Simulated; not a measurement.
# Interface layers in Mo/SiC/Mo, part 4 of 6

The clean Mo/SiC/Mo junction against two with a changed interface. Both electrodes are Mo bcc(001); the barrier is SiC zinc blende(001) (Si and Si faces). In the first transport cell, after relaxation, the nearest pair of electrode and barrier is Mo–Si at 2.65 Å, at a slant, at the lower face and Mo–Si at 2.65 Å, at a slant, at the upper one. Added layers are forced onto the same net, whatever their own spacing. All share a net of side 3.15 Å, which strains the lower electrode by +0.0 % and the barrier by +1.7 %, against typed lattice constants near PBE's. The first steps treat the bulk electrodes alone.

PBE DFT, plane waves, PAW files (the session's first sound run).

So far, transmission at the Fermi level (a spin, zone mean): step 4 (the open system: T(E), inserted clean, atomic planes in the barrier 9) 0.0330; step 5 (conductance, inserted clean, atomic planes in the barrier 9) 0.0235.

### 6. Relaxing the interfaces, 18 atoms, inserted 1 monolayer of Ti at the left face

This step: PBE DFT, plane waves, PAW files.

System of this step: Mo/1 monolayer of Ti/SiC/Mo. The cell holds 18 atoms: 8 Mo, 1 Ti, 5 Si and 4 C. Its edges and angles: a = 3.150 Å, b = 3.150 Å, c = 39.545 Å, α = 90.0°, β = 90.0°, γ = 90.0°. Vacuum lies along c.

The new interface needs a relaxation of its own, since bond lengths at the faces set the dipole and the overlap. A short slab in vacuum serves: only the barrier and the layers next to it are taken over, and later cells can add or drop layers in the barrier's middle. The dipole correction removes the field that unlike faces would set up across the vacuum.

input.yaml reads:

```yaml
crystal:
  lattice:
    - [3.15, 0.0, 0.0]
    - [0.0, 3.15, 0.0]
    - [0.0, 0.0, 39.5447783225]
  atoms:
    - { symbol: Mo, position: [0.5, 0.5, 0.2023023099] }
    - { symbol: Mo, position: [0.0, 0.0, 0.2421305772] }
    - { symbol: Mo, position: [0.5, 0.5, 0.2819588445] }
    - { symbol: Mo, position: [0.0, 0.0, 0.3217871117] }
    - { symbol: Ti, position: [0.5, 0.5, 0.3795344226] }
    - { symbol: Si, position: [0.0, 0.0, 0.4207492517] }
    - { symbol: C, position: [0.5, 0.0, 0.4481084839] }
    - { symbol: Si, position: [0.5, 0.5, 0.4754677161] }
    - { symbol: C, position: [0.0, 0.5, 0.5028269484] }
    - { symbol: Si, position: [0.0, 0.0, 0.5301861806] }
    - { symbol: C, position: [0.5, 0.0, 0.5575454128] }
    - { symbol: Si, position: [0.5, 0.5, 0.5849046451] }
    - { symbol: C, position: [0.0, 0.5, 0.6122638773] }
    - { symbol: Si, position: [0.0, 0.0, 0.6396231095] }
    - { symbol: Mo, position: [0.5, 0.5, 0.6782128883] }
    - { symbol: Mo, position: [0.0, 0.0, 0.7180411555] }
    - { symbol: Mo, position: [0.5, 0.5, 0.7578694228] }
    - { symbol: Mo, position: [0.0, 0.0, 0.7976976901] }
kpoints:
  mp_grid: { grid: [8, 8, 1] }
scf:
  occupations: { method: fermi_dirac, width: 0.1 }
  max_iter: 150
hamiltonian:
  xc: pbe
efield:
  axis: 3
  dipole_correction: true
relax:
  f_tol: 0.04
  max_steps: 60
output:
  forces: true
```

Run with:

```console
> dft run input.yaml --threads 4 --pin off --max-ram 12288MiB --backend cpu --events-out ev --progress --plain --runs-dir out
```

Numbers of over 12 decimals in the logs are rounded to 6 here.

The program printed:

```text
[...]
Crystal: 18 atoms, lattice volume = 392.383 Å³
Basis set: ecut = 420 eV, 7725 PW (Γ), exchange–correlation on 48×48×540 points (8 copies of the dense FFT grid, shifted against one another)
Bands: 98, of which v1, the nominal top of the filled ones, is band 80 counted from 1 (79 counted from 0)
Symmetry: 4 space group operations
[...]
k-points: 25 of 64
[...]
SCF iter   1: F=—  HF=-46325.999109 eV  |F-HF|=—  |Δ(HF+E_count)|=         —  Δρ=1.58e-2  dr2=6.04e1  ethr=1.77e-3  p=-0.003 e·Å  D=-1.33e-3 V/Å  ΔV_dip=0.05 eV  dr2_dipole=3.76e1  V_vac-E_F(+/−)=4.24/4.19 eV  ⟨swp⟩=8.3  Hψ=11306  notcnv=0
[...]
SCF iter   7: F=-46325.708533 eV  HF=-46325.708535 eV  |F-HF|=2.00e-6  |Δ(HF+E_count)|=   1.19e-6  Δρ=2.22e-5  dr2=3.86e-6  ethr=2.50e-8  p=-0.001 e·Å  D=-6.09e-4 V/Å  ΔV_dip=0.02 eV  dr2_dipole=1.10e-7  V_vac-E_F(+/−)=3.91/3.88 eV  ⟨swp⟩=4.4  Hψ=7728  notcnv=0
[...]
SCF 1 converged in 7 iterations: F = -46325.708533 eV  dr2 = 3.86e-6
[...]
relax step   1: F+E_penalty+E_count = -46325.70853334 eV  Δ(F+E_penalty+E_count) = +0.000e0 eV  max|allowed force component| = 1.931e0 eV/Å  Δτ_max = 0.0000 Å  (7 SCF iters, dr2 threshold 4.00e-5 eV, accepted)
[...]
SCF iter   7: F=-46326.589066 eV  HF=-46326.589070 eV  |F-HF|=4.07e-6  |Δ(HF+E_count)|=   2.41e-5  Δρ=4.28e-5  dr2=1.21e-5  ethr=4.68e-8  p=-0.001 e·Å  D=-4.76e-4 V/Å  ΔV_dip=0.02 eV  dr2_dipole=9.98e-8  V_vac-E_F(+/−)=3.85/3.83 eV  ⟨swp⟩=4.2  Hψ=7254  notcnv=0
[...]
SCF 2 converged in 7 iterations: F = -46326.589066 eV  dr2 = 1.21e-5
relax step   2: F+E_penalty+E_count = -46326.58906620 eV  Δ(F+E_penalty+E_count) = -8.805e-1 eV  max|allowed force component| = 1.220e0 eV/Å  Δτ_max = 0.1949 Å  (7 SCF iters, dr2 threshold 1.00e-4 eV, accepted)
SCF iter   1: F=—  HF=-46327.114659 eV  |F-HF|=—  |Δ(HF+E_count)|=         —  Δρ=1.50e-2  dr2=8.85e0  ethr=3.10e-3  p=-0.001 e·Å  D=-4.76e-4 V/Å  ΔV_dip=0.02 eV  dr2_dipole=8.82e-1  V_vac-E_F(+/−)=3.83/3.81 eV  ⟨swp⟩=5.3  Hψ=5993  notcnv=0
[...]
SCF iter   7: F=-46326.919838 eV  HF=-46326.919847 eV  |F-HF|=8.69e-6  |Δ(HF+E_count)|=   1.07e-5  Δρ=3.77e-5  dr2=1.23e-5  ethr=5.82e-8  p=0.000 e·Å  D=1.29e-4 V/Å  ΔV_dip=-0.01 eV  dr2_dipole=4.39e-6  V_vac-E_F(+/−)=3.83/3.83 eV  ⟨swp⟩=3.0  Hψ=9398  notcnv=0
[...]
SCF 3 converged in 7 iterations: F = -46326.919838 eV  dr2 = 1.23e-5
relax step   3: F+E_penalty+E_count = -46326.91983804 eV  Δ(F+E_penalty+E_count) = -3.308e-1 eV  max|allowed force component| = 3.356e-1 eV/Å  Δτ_max = 0.1950 Å  (7 SCF iters, dr2 threshold 9.31e-5 eV, accepted)
[...]
relax step   4: F+E_penalty+E_count = -46327.06646337 eV  Δ(F+E_penalty+E_count) = -1.466e-1 eV  max|allowed force component| = 4.098e-1 eV/Å  Δτ_max = 0.1949 Å  (9 SCF iters, dr2 threshold 8.52e-6 eV, accepted)
[...]
relax step   5: F+E_penalty+E_count = -46327.20849234 eV  Δ(F+E_penalty+E_count) = -1.420e-1 eV  max|allowed force component| = 1.901e-1 eV/Å  Δτ_max = 0.1947 Å  (8 SCF iters, dr2 threshold 1.27e-5 eV, accepted)
[...]
relax step   6: F+E_penalty+E_count = -46327.32933590 eV  Δ(F+E_penalty+E_count) = -1.208e-1 eV  max|allowed force component| = 2.551e-1 eV/Å  Δτ_max = 0.1950 Å  (9 SCF iters, dr2 threshold 7.78e-6 eV, accepted)
[...]
relax step   7: F+E_penalty+E_count = -46327.37900250 eV  Δ(F+E_penalty+E_count) = -4.967e-2 eV  max|allowed force component| = 3.466e-1 eV/Å  Δτ_max = 0.1558 Å  (9 SCF iters, dr2 threshold 1.40e-5 eV, accepted)
[...]
relax step   8: F+E_penalty+E_count = -46327.39409195 eV  Δ(F+E_penalty+E_count) = -1.509e-2 eV  max|allowed force component| = 7.453e-2 eV/Å  Δτ_max = 0.0747 Å  (7 SCF iters, dr2 threshold 1.00e-4 eV, accepted)
[...]
relax step   9: F+E_penalty+E_count = -46327.39446184 eV  Δ(F+E_penalty+E_count) = -3.699e-4 eV  max|allowed force component| = 5.751e-2 eV/Å  Δτ_max = 0.0139 Å  (8 SCF iters, accepted)
SCF iter   1: F=—  HF=-46327.394769 eV  |F-HF|=—  |Δ(HF+E_count)|=         —  Δρ=4.92e-4  dr2=7.70e-3  ethr=1.85e-5  p=0.002 e·Å  D=7.92e-4 V/Å  ΔV_dip=-0.03 eV  dr2_dipole=2.02e-3  V_vac-E_F(+/−)=3.84/3.87 eV  ⟨swp⟩=2.0  Hψ=3482  notcnv=0
[...]
SCF iter   6: F=-46327.394770 eV  HF=-46327.394770 eV  |F-HF|=6.73e-9  |Δ(HF+E_count)|=   1.87e-8  Δρ=2.22e-6  dr2=3.96e-8  ethr=6.25e-11  p=0.002 e·Å  D=7.81e-4 V/Å  ΔV_dip=-0.03 eV  dr2_dipole=5.03e-9  V_vac-E_F(+/−)=3.84/3.87 eV  ⟨swp⟩=4.1  Hψ=10836  notcnv=0
SCF 10 converged in 6 iterations: F = -46327.394770 eV  dr2 = 3.96e-8
relax step  10: F+E_penalty+E_count = -46327.39476956 eV  Δ(F+E_penalty+E_count) = -3.077e-4 eV  max|allowed force component| = 8.396e-3 eV/Å  Δτ_max = 0.0047 Å  (6 SCF iters, accepted)
SCF converged after 6 iterations
Free energy (F): -46327.394770 eV
[...]
Internal energy: -46327.133367 eV  (E = F + TS)
E sigma→0 (E₀):  -46327.264068 eV
Entropy (-TS):   -0.261403 eV (-14.522 meV/atom)
Fermi energy:    8.559826 eV
Dipole field:    D = 0.000849 V/Å  (p = 0.001842 e·Å, saw-weighted, corrected)
Work function:   Φ+ = 3.8378 eV   Φ− = 3.8714 eV
[...]
--- Forces (eV/Å), atoms counted from 1 ---
  atom   1  Mo     0.00000000     0.00000000    -0.00564142
  atom   2  Mo     0.00000000     0.00000000     0.00838943
  atom   3  Mo     0.00000000     0.00000000    -0.00796237
  atom   4  Mo     0.00000000     0.00000000     0.00058501
  atom   5  Ti     0.00000000     0.00000000     0.00264710
  atom   6  Si     0.00000000     0.00000000     0.00016724
  atom   7  C      0.00000000     0.00000000     0.00382274
  atom   8  Si     0.00000000     0.00000000    -0.00088050
  atom   9  C      0.00000000     0.00000000    -0.00031964
  atom  10  Si     0.00000000     0.00000000    -0.00196385
  atom  11  C      0.00000000     0.00000000    -0.00028017
  atom  12  Si     0.00000000     0.00000000     0.00227380
  atom  13  C      0.00000000     0.00000000     0.00497441
  atom  14  Si     0.00000000     0.00000000    -0.00712473
  atom  15  Mo     0.00000000     0.00000000    -0.00012648
  atom  16  Mo     0.00000000     0.00000000    -0.00065983
  atom  17  Mo     0.00000000     0.00000000    -0.00052453
  atom  18  Mo     0.00000000     0.00000000     0.00249899
  max |Σ_I F_I| component: 1.25e-4 eV/Å
--- Relaxed structure (10 steps of the walk, 10 accepted, 0 SCFs on fresh bases) ---
  F+E_penalty+E_count = -46327.39476956 eV   max|allowed force component| = 8.396e-3 eV/Å
  atoms:
    - { symbol: Mo, position: [0.500000, 0.500000, 0.227474] }
    - { symbol: Mo, position: [0.0, 0.0, 0.262709] }
    - { symbol: Mo, position: [0.500000, 0.500000, 0.304415] }
    - { symbol: Mo, position: [0.0, 0.0, 0.343173] }
    - { symbol: Ti, position: [0.500000, 0.500000, 0.382108] }
    - { symbol: Si, position: [0.0, 0.0, 0.414362] }
    - { symbol: C, position: [0.500000, 0.0, 0.441625] }
    - { symbol: Si, position: [0.500000, 0.500000, 0.469003] }
    - { symbol: C, position: [0.0, 0.500000, 0.495853] }
    - { symbol: Si, position: [0.0, 0.0, 0.523634] }
    - { symbol: C, position: [0.500000, 0.0, 0.550632] }
    - { symbol: Si, position: [0.500000, 0.500000, 0.578143] }
    - { symbol: C, position: [0.0, 0.500000, 0.605217] }
    - { symbol: Si, position: [0.0, 0.0, 0.635248] }
    - { symbol: Mo, position: [0.500000, 0.500000, 0.671646] }
    - { symbol: Mo, position: [0.0, 0.0, 0.709473] }
    - { symbol: Mo, position: [0.500000, 0.500000, 0.751046] }
    - { symbol: Mo, position: [0.0, 0.0, 0.785449] }
```

Run time: 4.3 min. Hardware: 4 threads of Arm Neoverse V1, shared host; peak memory 1.6 GiB.

Relaxation path:

```
step  energy less that of the first step (eV)  largest force component (eV/Å)
   1                                   0.0000                          1.9307
   2                                  -0.8805                          1.2202
   3                                  -1.2113                          0.3356
   4                                  -1.3579                          0.4098
   5                                  -1.5000                          0.1901
   6                                  -1.6208                          0.2551
   7                                  -1.6705                          0.3466
   8                                  -1.6856                          0.0745
   9                                  -1.6859                          0.0575
  10                                  -1.6862                          0.0084
```

The run keeps the 4 symmetry operations that it works with, so distortions that break them were not tested.

The atoms that moved most (Å):

```csv
atom,dx,dy,dz,length
Mo1,0.000,0.000,0.995,0.995
Mo3,0.000,0.000,0.888,0.888
Mo4,0.000,0.000,0.846,0.846
Mo2,0.000,0.000,0.814,0.814
Mo18,0.000,0.000,-0.484,0.484
Mo16,0.000,0.000,-0.339,0.339
C13,0.000,0.000,-0.279,0.279
C9,0.000,0.000,-0.276,0.276
```

Numbers from this step:

```yaml
free_energy: -46327.3948 eV
fermi_energy: 8.560 eV
```

The largest force component on a free atom ends at 0.0084 eV/Å. At one or more of this run's solves the program warned of density in the dipole ramp over its bound, where dipole, forces and levels can be off.

(Continued in part 5 of 6.)

[Logs are printed without paths, hosts, clocks, repeated set-up lines and the standing remarks that a program may print on its own settings, such as how far it seeks lower states.]

[Hosts, paths, dates, database ids (printed as entryN), source tags and the programs' standing remarks are cut or masked in the printed files.]
